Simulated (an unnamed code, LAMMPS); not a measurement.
# Structural relaxation of amorphous 86SiO2-14B2O3 (mol %) (92 atoms), part 4 of 4

Aim: bring amorphous 86SiO2-14B2O3 (mol %) (92 atoms) to a nearby minimum of the energy and see what moves.

unnamed code; Kohn-Sham DFT, PBE, PAW (set soft_2), plane waves.

The cell: 24 Si, 8 B and 60 O. The quench rate of 100 K/ps is orders of magnitude faster than experiment. The starting topology of bonds comes from the classical model. Only the Γ point is sampled in the main run, in a cell whose shortest periodic width is 11 Å.

So far. Step 4 (Cell and atoms relaxed): The relaxation changed the energy by -59.7 meV/atom, and atoms moved by 0.53 Å r.m.s., 1.3 Å at most. Step 7 (K-mesh 2×2×2): Forces differ from those of the single point at the relaxed geometry by 3.3 meV/Å r.m.s.; the energy by -0.47 meV/atom. It took 3.2 min and 8 cycles; the reference's time can't be set against it, since the two runs asked for unlike analyses.

### 8. Functional HSE06

HSE06 mixes in a quarter of exact exchange at short range, which counters self-interaction, at a higher cost.

This step: Kohn-Sham DFT, HSE06, PAW (set soft_2), plane waves (unnamed code).

input.yaml

```yaml
crystal:
  lattice:
    - [10.68796, 0.12847, -0.39808]
    - [0.12847, 10.98145, -0.2864]
    - [-0.39808, -0.2864, 10.87564]
  atoms:
    [... the 92 atom lines of step 6 ...]
kpoints:
  mp_grid: { grid: [1, 1, 1] }
hamiltonian:
  xc: hse06
scf:
  occupations: { method: fermi_dirac, width: 0.025 }
output:
  forces: true
  stress: true
  populations: true
  dos:
    method: { smearing: { sigma: 0.08 } }
    de: 0.05
    projected: { site_lists: { B: [B], O: [O], Si: [Si] } }
  eigenvalues: true
```

The run is started by

```bash
$ dft run input.yaml --threads 4 --pin off --max-ram 8192MiB --backend cpu --events-out ev --progress --plain --runs-dir out
```

Numbers of over 12 decimals in the logs are rounded to 6 here.

The program printed:

```text
Warning: output.stress: scf.convergence.dr2_threshold = 1e-7 eV (the SCF's general default) is looser than the 1.6e-9 eV advised for a printed stress (1e-10 eV for each atom of the cell: 92, of which 16 are counted). What an SCF threshold leaves in a stress goes as its square root, and in the free energy as the threshold itself, and one threshold admits the most on a small cell: [...]
Warning: output.stress: scf.exx.energy_threshold = 1e-6 eV is looser than the 1.6e-7 eV advised for a stress under a hybrid functional (1e-8 eV for each atom of the cell: 92, of which 16 are counted). Every SCF of the exchange loop can meet its threshold on dr2 while the loop round them stops early: [...]
exact exchange: scf.exx.singularity resolves to wigner_seitz, which cuts the screened interaction at the faces of the exchange supercell's Wigner-Seitz cell, so that each pair interacts once, at the shortest of its separations (the periodic images that this leaves out come, [...]
[...]
Crystal: 92 atoms, lattice volume = 1273.699 Å³
Basis set: ecut = 420 eV, 24909 PW (Γ), exchange–correlation on 144×150×150 points (8 copies of the dense FFT grid, shifted against one another)
Bands: 332, of which v1, the nominal top of the filled ones, is band 240 counted from 1 (239 counted from 0)
Symmetry: 1 space group operations
[...]
k-points: 1
[...]
SCF iter   1: F=—  HF=-50643.420560 eV  |F-HF|=—  |Δ(HF+E_count)|=         —  Δρ=2.37e-3  dr2=1.06e-1  ethr=1.77e-3  ⟨swp⟩=14.0  Hψ=1947  notcnv=0
[...]
SCF iter   4: F=-50643.432005 eV  HF=-50643.431938 eV  |F-HF|=6.62e-5  |Δ(HF+E_count)|=   1.56e-3  Δρ=2.89e-4  dr2=6.51e-4  ethr=7.15e-7  ⟨swp⟩=4.0  Hψ=741  notcnv=0  defer=3
SCF 1 stopped early in 4 iterations: F = -50643.432005 eV  dr2 = 6.51e-4
[...]
Exchange kernel: α = 0.2500, screened, ω = 0.2079 Å⁻¹, Wigner–Seitz truncation, v(0) = 942.4960 eV·Å³, q-mesh 1×1×1, nearest image of the exchange supercell L = 10.70 Å, pair-density grid 54×54×54, without the augmentation charges, whose exchange is taken in its separable form (sized by the pseudopotential files, [...]
Frozen-core exchange: fock
SCF iter   1: F=—  HF=-50650.086489 eV  |F-HF|=—  |Δ(HF+E_count)|=         —  Δρ=6.95e-3  dr2=5.09e-1  ethr=1.36e-6  ⟨swp⟩=15.0  Hψ=1858  notcnv=0
[...]
SCF iter   6: F=—  HF=-50650.059059 eV  |F-HF|=—  |Δ(HF+E_count)|=   1.73e-4  Δρ=9.11e-5  dr2=1.15e-4  ethr=1.10e-7  ⟨swp⟩=4.0  Hψ=789  notcnv=0
SCF iter   7: F=-50650.059028 eV  HF=-50650.059030 eV  |F-HF|=1.58e-6  |Δ(HF+E_count)|=   2.90e-5  Δρ=2.09e-5  dr2=2.69e-5  ethr=1.90e-8  ⟨swp⟩=4.0  Hψ=736  notcnv=0
SCF 2 stopped early in 7 iterations: F = -50650.059028 eV  dr2 = 2.69e-5
  Residual-converged pass: ⟨swp⟩=4.0  Hψ=946  notcnv=0  max |occ|·‖R‖ = 4.3e-6 eV (tolerance 6.7e-6 eV)  dr2=2.69e-5  dr2_onsite=2.20e-7  max |Δocc| = 0.0e0
[...]
hybrid outer 1: dexx = +1.803e-1 eV, tail = 1.64e-4 eV
[...]
Frozen-core exchange: fock
SCF iter   1: F=—  HF=-50650.056993 eV  |F-HF|=—  |Δ(HF+E_count)|=         —  Δρ=3.19e-5  dr2=6.97e-6  ethr=1.71e-7  ⟨swp⟩=17.0  Hψ=1111  notcnv=0
[...]
SCF iter   5: F=-50650.056994 eV  HF=-50650.056994 eV  |F-HF|=3.49e-10  |Δ(HF+E_count)|=   3.81e-9  Δρ=2.58e-7  dr2=1.21e-9  ethr=2.69e-12  ⟨swp⟩=6.0  Hψ=736  notcnv=0  defer=3
SCF 3 converged in 5 iterations: F = -50650.056994 eV  dr2 = 1.21e-9
[...]
hybrid outer 2: dexx = +1.881e-6 eV, tail = 2.76e-8 eV, Δε = 1.04e-3 eV (about 1.37e-5 eV left of the loop's levels), ΔF = 3.41e-3 eV/Å (tail 2.20e-4)
hybrid SCF converged: 2 outer / 12 inner (+4 warm-up), last move |dexx| = 1.88e-6 eV, tail = 2.76e-8 eV
Stability not checked: this state was not tested for a lower state beside it, because the functional holds exact exchange (a hybrid, or Hartree-Fock), whose exchange loop this test does not read (fock_operator; see scf.lower_state_search)
Free energy (F): -50650.056994 eV
Frozen-core exchange: fock
[...]
Internal energy: -50650.056994 eV  (E = F + TS)
E sigma→0 (E₀):  -50650.056994 eV
Fermi energy:    3.856555 eV
[...]
Σ components = -50650.056994   (vs F -50650.056994, Δ=-7.28e-12)
--- Forces (eV/Å), atoms counted from 1 ---
  atom   1  Si    -0.01655824    -0.00664947    -0.07141232
  atom   2  Si    -0.02389574    -0.00652385     0.09113736
  atom   3  Si    -0.05622531     0.05918934     0.04465091
  atom   4  Si    -0.03461327    -0.05698236    -0.05728179
[...]
atom  92  O      0.02161899     0.20487862     0.46790059
  max |Σ_I F_I| component: 2.21e-4 eV/Å
--- Stress (GPa, compression-positive) ---
       -4.643694      -0.085650       0.005889
       -0.085654      -4.906925       0.074135
        0.005885       0.074137      -4.739334
  P = ⅓ Tr σ = -4.7633 GPa (-47.633 kbar)
--- Band table (eV) ---
[...]
--- Löwdin populations: 92 sites ---
  site symbol       q [e]
     0     Si      2.1558
     1     Si      2.1445
     2     Si      2.1484
[...]
91      O      6.7992
  spilling = 0.013136 (of n_electrons = 480.000000)
```

Wall time 4.7 min (4 threads of Arm Neoverse V1, shared host); peak memory 3.6 GiB; 18 min of CPU time.

The program notes that the exchange threshold is loose for the stress and the SCF threshold is loose for the stress.

Geometry and reference: those of the single point at the relaxed geometry.

Forces differ from those of the single point at the relaxed geometry by 192 meV/Å r.m.s.; the pressure by -4.8 GPa and the gap by +1.8 eV. It took 4.7 min and 16 cycles; the reference's time can't be set against it, since the two runs asked for unlike analyses.

Read from the output:

- free energy: -50650.0570 eV
- free energy per atom: -550.5441 eV/atom
- SCF cycles: 16
- pressure: -4.763 GPa
- r.m.s. force component: 0.1915 eV/Å
- longest force: 0.6434 eV/Å
- Fermi energy: 3.857 eV
- gap (highest filled to lowest empty level): 5.66 eV
- spilling of the projection: 0.01314

Length of the force by element and coordination:

| element | coordination | atoms | mean length of the force (eV/Å) | spread | least | most |
| --- | --- | --- | --- | --- | --- | --- |
| B | all | 8 | 0.0482 | 0.0214 | 0.0235 | 0.0915 |
| B | 3 | 7 | 0.0464 | 0.0223 | 0.0235 | 0.0915 |
| B | 4 | 1 | 0.0608 | 0 | 0.0608 | 0.0608 |
| O | all | 60 | 0.389 | 0.117 | 0.116 | 0.643 |
| O | 2 | 59 | 0.394 | 0.112 | 0.145 | 0.643 |
| O | 3 | 1 | 0.116 | 0 | 0.116 | 0.116 |
| Si | all | 24 | 0.0797 | 0.0359 | 0.0263 | 0.190 |

Löwdin charges by element and coordination (they lack the spilled electrons, 0.069 e an atom on average):

| element | coordination | atoms | mean charge (e) | spread | least | most |
| --- | --- | --- | --- | --- | --- | --- |
| B | all | 8 | 0.722 | 0.0196 | 0.684 | 0.749 |
| B | 3 | 7 | 0.727 | 0.0141 | 0.709 | 0.749 |
| B | 4 | 1 | 0.684 | 0 | 0.684 | 0.684 |
| O | all | 60 | -0.730 | 0.105 | -0.826 | -0.398 |
| O | 2 | 59 | -0.730 | 0.106 | -0.826 | -0.398 |
| O | 3 | 1 | -0.751 | 0 | -0.751 | -0.751 |
| Si | all | 24 | 1.85 | 0.0139 | 1.82 | 1.87 |

Charge against the make-up of the first shell:

| B neighbours of O | atoms | mean charge (e) |
| --- | --- | --- |
| 0 | 37 | -0.806 |
| 1 | 21 | -0.626 |
| 2 | 2 | -0.415 |

Density of states as counts of states in windows of 1 eV (from the Fermi level), total and the larger projections:

| from (eV) | to (eV) | total | O p | Si p |
| --- | --- | --- | --- | --- |
| -18 | -14 | 0.0 | 0.0 | 0.0 |
| -14 | -13 | 8.1 | 5.5 | 0.2 |
| -13 | -12 | 16.5 | 11.3 | 0.7 |
| -12 | -11 | 19.3 | 13.5 | 1.4 |
| -11 | -10 | 23.8 | 17.5 | 2.9 |
| -10 | -9 | 37.1 | 28.2 | 6.1 |
| -9 | -8 | 25.5 | 19.7 | 3.1 |
| -8 | -7 | 29.6 | 24.3 | 1.9 |
| -7 | -6 | 57.3 | 51.2 | 2.4 |
| -6 | -5 | 66.8 | 62.7 | 1.5 |
| -5 | -4 | 60.8 | 58.5 | 0.7 |
| -4 | -3 | 12.5 | 12.0 | 0.2 |
| -3 | -2 | 2.6 | 2.5 | 0.1 |
| -2 | 2 | 0.0 | 0.0 | 0.0 |
| 2 | 3 | 2.0 | 0.1 | 0.3 |
| 3 | 4 | 0.6 | 0.0 | 0.2 |
| 4 | 5 | 8.9 | 0.9 | 1.8 |

Between -26 and -18 eV lie 120 more states.

The levels nearest the highest filled one (over half full), pooled over k-points and spins:

| level less the highest filled one (eV) | occupation |
| --- | --- |
| -1.05 | 2 |
| -0.939 | 2 |
| -0.739 | 2 |
| -0.400 | 2 |
| -0.202 | 2 |
| 0 | 2 |
| 5.66 | 0 |
| 6.85 | 0 |
| 7.51 | 0 |
| 7.64 | 0 |
| 7.72 | 0 |
| 7.78 | 0 |

### 9. Functional r2SCAN (500 eV)

The meta-GGA r2SCAN uses the kinetic energy density as well as the density and its gradient. Besides, the cutoff goes from 420 to 500 eV.

This step: Kohn-Sham DFT, r2SCAN, PAW (set soft_2), plane waves (unnamed code).

Edit input.yaml of step 8 so:

```diff
@@ -10,3 +10,3 @@
 hamiltonian:
-  xc: hse06
+  xc: r2scan
 scf:
```

The program printed:

```text
[...]
Crystal: 92 atoms, lattice volume = 1273.699 Å³
Basis set: ecut = 500 eV, 32317 PW (Γ), exchange–correlation on 320×324×320 points (64 copies of the dense FFT grid, shifted against one another)
Bands: 332, of which v1, the nominal top of the filled ones, is band 240 counted from 1 (239 counted from 0)
Symmetry: 1 space group operations
[...]
k-points: 1
[...]
SCF iter   1: F=—  HF=-50804.403978 eV  |F-HF|=—  |Δ(HF+E_count)|=         —  Δρ=7.55e-3  dr2=7.86e-1  dr2_τ=8.29e0  ethr=1.77e-3  ⟨swp⟩=7.0  Hψ=1660  notcnv=0  defer=69
[...]
SCF iter   8: F=—  HF=-50806.954892 eV  |F-HF|=—  |Δ(HF+E_count)|=   4.87e-7  Δρ=4.08e-6  dr2=1.88e-7  dr2_τ=1.94e-8  ethr=2.08e-11  ⟨swp⟩=16.0  Hψ=2241  notcnv=0
SCF iter   9: F=-50806.954892 eV  HF=-50806.954892 eV  |F-HF|=1.69e-9  |Δ(HF+E_count)|=   9.69e-9  Δρ=6.55e-7  dr2=5.56e-9  dr2_τ=3.86e-10  ethr=2.08e-11  ⟨swp⟩=4.0  Hψ=996  notcnv=0
SCF 1 converged in 9 iterations: F = -50806.954892 eV  dr2 = 5.56e-9
[...]
SCF converged after 9 iterations
Free energy (F): -50806.954892 eV
[...]
Internal energy: -50806.954892 eV  (E = F + TS)
E sigma→0 (E₀):  -50806.954892 eV
Fermi energy:    4.170383 eV
[...]
Σ components = -50806.954892   (vs F -50806.954892, Δ=0.00e0)
--- Forces (eV/Å), atoms counted from 1 ---
  atom   1  Si     0.00335784    -0.00516118    -0.08285031
  atom   2  Si    -0.01771782    -0.00895689     0.09204263
  atom   3  Si    -0.01647912     0.06044693     0.02773810
  atom   4  Si    -0.02220833    -0.03469729    -0.05316796
[...]
atom  92  O      0.02377430     0.16475799     0.41399984
  max |Σ_I F_I| component: 1.24e-4 eV/Å
--- Stress (GPa, compression-positive) ---
       -4.517778      -0.029942       0.000259
       -0.029942      -4.628039       0.075462
        0.000257       0.075456      -4.530054
  P = ⅓ Tr σ = -4.5586 GPa (-45.586 kbar)
--- Band table (eV) ---
[...]
--- Löwdin populations: 92 sites ---
  site symbol       q [e]
     0     Si      2.1517
     1     Si      2.1394
     2     Si      2.1439
[...]
91      O      6.8033
  spilling = 0.012918 (of n_electrons = 480.000000)
```

Wall time 50 s (4 threads); peak memory 3.2 GiB.

Geometry and reference: those of the single point at the relaxed geometry.

Forces differ from those of the single point at the relaxed geometry by 159 meV/Å r.m.s.; the pressure by -4.5 GPa and the gap by +0.67 eV. It took 50 s and 9 cycles; the reference's time can't be set against it, since the two runs asked for unlike analyses.

### 10. Functional PBEsol

PBEsol restores the gradient expansion of exchange for slowly varying densities and usually gives shorter bonds in solids than PBE.

This step: Kohn-Sham DFT, PBEsol, PAW (set soft_2), plane waves (unnamed code).

Edit input.yaml of step 9 so:

```diff
@@ -10,3 +10,3 @@
 hamiltonian:
-  xc: r2scan
+  xc: pbesol
 scf:
```

The program printed:

```text
[...]
Crystal: 92 atoms, lattice volume = 1273.699 Å³
Basis set: ecut = 420 eV, 24909 PW (Γ), exchange–correlation on 144×150×150 points (8 copies of the dense FFT grid, shifted against one another)
Bands: 332, of which v1, the nominal top of the filled ones, is band 240 counted from 1 (239 counted from 0)
Symmetry: 1 space group operations
[...]
k-points: 1
[...]
SCF iter   1: F=—  HF=-49879.684448 eV  |F-HF|=—  |Δ(HF+E_count)|=         —  Δρ=1.16e-2  dr2=1.36e0  ethr=1.77e-3  ⟨swp⟩=7.0  Hψ=1664  notcnv=0  defer=70
[...]
SCF iter   8: F=—  HF=-49879.290446 eV  |F-HF|=—  |Δ(HF+E_count)|=   1.02e-7  Δρ=3.31e-6  dr2=1.03e-7  ethr=2.20e-10  ⟨swp⟩=2.0  Hψ=489  notcnv=0  defer=83
SCF iter   9: F=-49879.290446 eV  HF=-49879.290446 eV  |F-HF|=2.47e-9  |Δ(HF+E_count)|=   3.61e-8  Δρ=7.61e-7  dr2=7.03e-9  ethr=2.08e-11  ⟨swp⟩=15.0  Hψ=1983  notcnv=0
SCF 1 converged in 9 iterations: F = -49879.290446 eV  dr2 = 7.03e-9
[...]
SCF converged after 9 iterations
Free energy (F): -49879.290446 eV
[...]
Internal energy: -49879.290446 eV  (E = F + TS)
E sigma→0 (E₀):  -49879.290446 eV
Fermi energy:    4.118519 eV
[...]
Σ components = -49879.290446   (vs F -49879.290446, Δ=0.00e0)
--- Forces (eV/Å), atoms counted from 1 ---
  atom   1  Si    -0.04566284     0.02300849    -0.00552679
  atom   2  Si    -0.00520841     0.01246742    -0.03397241
  atom   3  Si    -0.02649904    -0.01576054     0.00880519
  atom   4  Si     0.01629145    -0.01776678     0.00735323
[...]
atom  92  O      0.03348862     0.03970878     0.13324432
  max |Σ_I F_I| component: 1.58e-5 eV/Å
--- Stress (GPa, compression-positive) ---
       -2.393949       0.010026      -0.038236
        0.010022      -2.463407       0.053294
       -0.038239       0.053296      -2.460205
  P = ⅓ Tr σ = -2.4392 GPa (-24.392 kbar)
--- Band table (eV) ---
[...]
--- Löwdin populations: 92 sites ---
  site symbol       q [e]
     0     Si      2.2441
     1     Si      2.2320
     2     Si      2.2361
[...]
91      O      6.7560
  spilling = 0.013089 (of n_electrons = 480.000000)
```

It took 21 s on 4 threads; peak memory 1.5 GiB; 77 s of CPU time.

Geometry and reference: those of the single point at the relaxed geometry.

Forces differ from those of the single point at the relaxed geometry by 60 meV/Å r.m.s.; the pressure by -2.4 GPa and the gap by -0.044 eV.

### 11. All settings compared

Each row is set against the single point at the relaxed geometry (Kohn-Sham DFT, PBE, PAW (set soft_2), plane waves; r.m.s. force component 0.00563 eV/Å). Energies are set beside the reference only for runs with its functional, potentials and electron count. Times are for 4 threads of Arm Neoverse V1, shared host. The reference's time includes grids, which some other runs skip.

| run | Δ force, r.m.s. (meV/Å) | Δ energy (meV/atom) | Δ pressure (GPa) | Δ gap (eV) | cycles | time | host memory (GiB) |
| --- | --- | --- | --- | --- | --- | --- | --- |
| reference | - | - | - | - | 8 | 21 s | 1.5 |
| k-mesh 2×2×2 | 3.28 | -0.467 | 0.0034 | 9.0e-4 | 8 | 3.2 min | 6.4 |
| functional HSE06 | 192 | - | -4.75 | 1.81 | 16 | 4.7 min | 3.6 |
| functional r2SCAN (500 eV) | 159 | - | -4.55 | 0.671 | 9 | 50 s | 3.2 |
| functional PBEsol | 60.3 | - | -2.43 | -0.0443 | 9 | 21 s | 1.5 |

### 12. What came out

| Item | Value |
| --- | --- |
| energy change in the relaxation | -59.7 meV/atom |
| r.m.s. displacement | 0.528 Å |
| largest displacement | 1.277 Å |
| free energy per atom | -550.4718 eV/atom |
| pressure | -0.0102 GPa |
| r.m.s. force component | 0.00563 eV/Å |
| gap (highest filled to lowest empty level) | 3.852 eV |
| wall time of the 7 DFT runs | 23 min |

**Reading.** Relaxation lowers the energy by 59.7 meV/atom and moves atoms by 0.53 Å r.m.s.; the r.m.s. force component goes from 0.72 to 0.0056 eV/Å. Displacements are taken in the final cell, so they leave out its strain. By the final cutoffs 0 of 119 bonded pairs parted and 2 joined. The cell shrank by 5.0 % in volume. First to last step the energy falls by 5.492 eV, across changes of basis; the largest move, 1.28 Å, is that of O49. The O-Si bonds go from 1.634 Å (spread 0.015) to 1.638 Å (spread 0.042), and their number from 95 to 96. By these cutoffs 88 % of B atoms have 3, 98 % of O atoms have 2 and all Si atoms have 4 bonded neighbours. 98 % of the oxygens bridge two formers (Si and B) and 0 % are non-bridging; 2 % join three. Between filled and empty levels lie 3.85 eV (at Γ alone); a semilocal functional tends to put such gaps too low. In a disordered cell it changes from sample to sample, and tail or defect levels can set it.

Among the changes of functional, dispersion, potentials or spin set against this reference, functional HSE06 moves the forces most, by 192 meV/Å r.m.s. The gap changes by +1.81 eV with HSE06.

What to keep in mind: The network of bonds at the start is that of the classical potential that made the cell; in DFT 0 of its 119 bonded pairs passed out of the cutoffs and 2 came within them.

[Logs are printed without paths, hosts, clocks, repeated set-up lines and the standing remarks that a program may print on its own settings, such as how far it seeks lower states.]

[Hosts, paths, dates, database ids (printed as entryN), source tags and the programs' standing remarks are cut or masked in the printed files.]
